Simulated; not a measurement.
**Ionisation potential and electron affinity of SbAs (honeycomb monolayer)**

Wanted: ionisation potential and electron affinity of SbAs (honeycomb monolayer) from density functionals and G0W0.

Method: density functionals and G0W0, plane waves, PAW, Coulomb interaction cut off across the vacuum.

Most raw output is cut from this account.

## (1) Set-up

The cell holds 2 atoms: 1 As and 1 Sb. Cell: a = 3.773 Å, b = 3.773 Å, c = 26.200 Å, α = 90.0°, β = 90.0°, γ = 120.0°. Vacuum lies along c.

The structure was relaxed with PBEsol-D3(BJ). The runs that relaxed it are not among those shown. Spin-orbit coupling is left out unless a step names it. The Coulomb interaction is cut off across the vacuum.

## (2) PBEsol, 6×6×1 mesh

Levels along a band path, at the cheap level, show where the edges lie and whether the meshes to come will hold them.

This step: DFT, PBEsol, plane waves, PAW; PAW set soft_1.

Contents of input.yaml:

```yaml
crystal:
  lattice:
    - [3.7728062046, 0.0, 0.0]
    - [-1.8864031023, 3.2673460168, 0.0]
    - [0.0, 0.0, 26.2]
  atoms:
    - { symbol: As, position: [0.3333333333, 0.6666666667, 0.5288420073] }
    - { symbol: Sb, position: [0.6666666667, 0.3333333333, 0.4711579927] }
  periodic: [true, true, false]
kpoints:
  mp_grid: { grid: [6, 6, 1] }
  band_path:
    path:
      - [0, 0, 0]
      - [0.5, 0, 0]
      - [0.3333333333333, 0.3333333333333, 0]
      - [0, 0, 0]
    npoints: 10
hamiltonian:
  xc: pbesol
  pseudopotentials: { kind: paw, paw: { folder: soft_1 }, xc_functional: pbe }
scf:
  occupations: { method: fermi_dirac, width: 0.02 }
  n_extra_bands: 4
output:
  eigenvalues: true
  write_density: true
  write_potential: true
  elf: true
  volumetric_format: npy
```

Run with:

```console
$ dft run input.yaml --threads 8 --pin off --max-ram 17510MiB --backend cpu --events-out ev --progress --plain --runs-dir out
```

It took 2.1 s on 8 threads of Arm Neoverse V1, shared host; peak memory 0.63 GiB.

Numbers from this step:

```yaml
filled_bands: 15
gap: 1.305 eV
valence_top_at: Γ
conduction_bottom_at: k = (0.000, 0.333, 0.000)
least_direct_gap: 1.885 eV
cell_height: 26.2 Å
thickness_between_outer_atoms: 1.511 Å
ionisation_potential_top_face: 5.179 eV
electron_affinity_top_face: 3.874 eV
```

The gap is indirect, with the least direct gap 0.58 eV higher.

The planar mean of the electrostatic potential energy by height above the sheet's middle:

```tsv
height above the sheet's middle (Å)	planar mean of the electrostatic potential energy (eV)
-7.5	-0.160
-7.0	-0.160
-6.5	-0.160
-6.0	-0.160
-5.5	-0.160
-5.0	-0.160
-4.5	-0.162
-4.0	-0.170
-3.5	-0.198
-3.0	-0.304
-2.5	-0.696
-2.0	-2.16
-1.5	-7.51
-1.0	-13.2
-0.5	-13.7
0.0	-11.4
0.5	-7.36
1.0	-6.04
1.5	-4.68
2.0	-1.05
2.5	-0.138
3.0	0.0839
3.5	0.140
4.0	0.155
4.5	0.158
5.0	0.159
5.5	0.160
6.0	0.160
6.5	0.160
7.0	0.160
7.5	0.160
```

## (3) HSE06, 6×6×1 mesh

The screened hybrid is the usual rung above semilocal functionals: a quarter of exact exchange, cut off beyond a few ångström.

This step: DFT, HSE06, plane waves, PAW; PAW set soft_1.

input.yaml, the sections that differ from step 2:

```yaml
kpoints:
  mp_grid: { grid: [6, 6, 1] }
  band_path:
    path:
      - [0.0, 0.0, 0.0]
      - [0.5, 0.0, 0.0]
      - [0.3333333333, 0.3333333333, 0.0]
      - [0.0, 0.3333333333, 0.0]
    npoints: 1
hamiltonian:
  xc: hse06
  pseudopotentials: { kind: paw, paw: { folder: soft_1 } }
scf:
  occupations: { method: fixed }
  n_extra_bands: 4
# crystal, output: as in step 2
```

Elapsed: 38 s, on 8 threads; peak memory 4.1 GiB.

This step gave:

* gap: 1.902 eV
* valence top at: Γ
* conduction bottom at: k = (0.000, 0.333, 0.000)
* least direct gap: 2.667 eV
* cell height: 26.2 Å
* thickness between outer atoms: 1.511 Å
* ionisation potential (top face): 5.551 eV
* electron affinity (top face): 3.649 eV
* exact-exchange fraction: 0.25

The gap stands +0.60 eV against PBEsol.

## (4) G0W0@PBEsol, 207 bands, 6×6×1 mesh

Now the one-shot GW correction: screening in the RPA, then the self-energy of the levels asked for. This step takes PAW set soft_1 files.

This step: G0W0 on PBEsol, plane waves, PAW; PAW set soft_1.

Contents of input.yaml:

```yaml
crystal:
  lattice:
    - [3.7728062046, 0.0, 0.0]
    - [-1.8864031023, 3.2673460168, 0.0]
    - [0.0, 0.0, 26.2]
  atoms:
    - { symbol: As, position: [0.3333333333, 0.6666666667, 0.5288420073] }
    - { symbol: Sb, position: [0.6666666667, 0.3333333333, 0.4711579927] }
  periodic: [true, true, false]
kpoints:
  mp_grid: { grid: [6, 6, 1] }
hamiltonian:
  xc: pbesol
  pseudopotentials: { kind: paw, paw: { folder: soft_1 }, xc_functional: pbe }
scf:
  occupations: { method: fixed }
gw:
  n_empty_bands: 192
  ecut_chi: 41
  qp_bands: [v2, c2]
  qp_kpoints: band_edges
  screening: { model: contour_deformation }
```

Run time: 27 s. Hardware: 8 threads; peak memory 2.6 GiB; 3.4 min of CPU time.

This step gave:

```
bands summed                                 : 207
plane waves in the screening matrix          : 165
G0W0 gap on the mesh                         : 1.933 eV
k of the valence top                         : 0, 0, 0
k of the conduction bottom                   : 0, 0.3333, 0
starting gap on the mesh                     : 1.305 eV
least direct G0W0 gap on the computed points : 2.766 eV
```

The gap on the mesh goes from 1.30 eV to 1.93 eV, a correction of +0.63 eV. Between the two edge states, bare exchange in place of the xc potential would open the gap by 4.56 eV, and correlation takes back 3.93 eV.

## (5) G0W0@PBEsol, 491 bands, 6×6×1 mesh

Bands and screening cutoff are moved together, since each hides the error of the other.

input.yaml: that of step 4 with these lines changed.

```diff
@@ -16,5 +16,6 @@
   occupations: { method: fixed }
+  convergence: { dr2_threshold: 1.0e-10 }
 gw:
-  n_empty_bands: 192
-  ecut_chi: 41
+  n_empty_bands: 476
+  ecut_chi: 75.0
   qp_bands: [v2, c2]
```

It took 2.7 min on 8 threads; peak memory 7.4 GiB.

Numbers from this step:

```yaml
bands_summed: 491
plane_waves_in_the_screening_matrix: 499
g0w0_gap_on_the_mesh: 2.106 eV
k_of_the_valence_top: 0, 0, 0
k_of_the_conduction_bottom: 0, 0.3333, 0
starting_gap_on_the_mesh: 1.305 eV
least_direct_g0w0_gap_on_the_computed_points: 2.885 eV
```

Against the run with 6×6×1 mesh, 192 empty bands, screening to 41 eV, PAW set soft_1 files, the gap moves by +0.17 eV.

## (6) Edges on one scale

Energies in eV below the vacuum level of the top face. Times are wall times on 8 threads of Arm Neoverse V1, shared host, good to a factor of about two.

```tsv
level	mesh	ionisation potential	electron affinity	difference	time
PBEsol	6×6×1	5.18	3.87	1.30	2.1 s
HSE06	6×6×1	5.55	3.65	1.90	38 s
G0W0@PBEsol, 207 bands	6×6×1	5.21	3.28	1.93	27 s
G0W0@PBEsol, 491 bands	6×6×1	5.57	3.46	2.11	2.7 min
```

## (7) What came out

| Item | Value |
| --- | --- |
| PBEsol | IP 5.18 eV, EA 3.87 eV |
| HSE06 | IP 5.55 eV, EA 3.65 eV |
| G0W0@PBEsol, 491 bands (short of the band limit) | IP 5.57 eV, EA 3.46 eV |
| estimated G0W0 limit | IP 5.83 eV, EA 3.60 eV |
| known limits | not at the basis limit; coarse mesh for a sheet; no spin-orbit coupling |

What this shows: From 207 to 491 bands the ionisation potential grows by +0.36 eV while the gap changes by +0.17 eV. A line in one over the bands estimates limits of 5.83 eV and 3.60 eV. Against PBEsol, G0W0 at that limit moves the valence edge by −0.65 eV and the conduction edge by +0.28 eV. The sheet has a dipole: the vacuum levels of its two faces differ (by 0.32 eV in one of the runs), so the bottom face's values shift. Absolute G0W0 levels, the valence edge above all, usually converge more slowly with bands than the gap, and all values hold for this one mesh. The mesh in the plane is coarse for a sheet; gap and any exciton binding can still move on denser ones. The many-body steps are scalar-relativistic: spin-orbit coupling is not in them.

[Paths, hosts, dates, memory and timing lines, banners, echoed tables and standing remarks are left out of the program output.]

[Logs are printed without paths, hosts, clocks, repeated set-up lines and the standing remarks that a program may print on its own settings, such as how far it seeks lower states.]

[Runs of the session that timed out or met a known fault of the program may be left out.]

[Cells called generated may have been cut or substituted from an entry of the Crystallography Open Database or the Materials Project.]

[Hosts, paths, dates, database ids (printed as entryN), source tags and the programs' standing remarks are cut or masked in the printed files.]
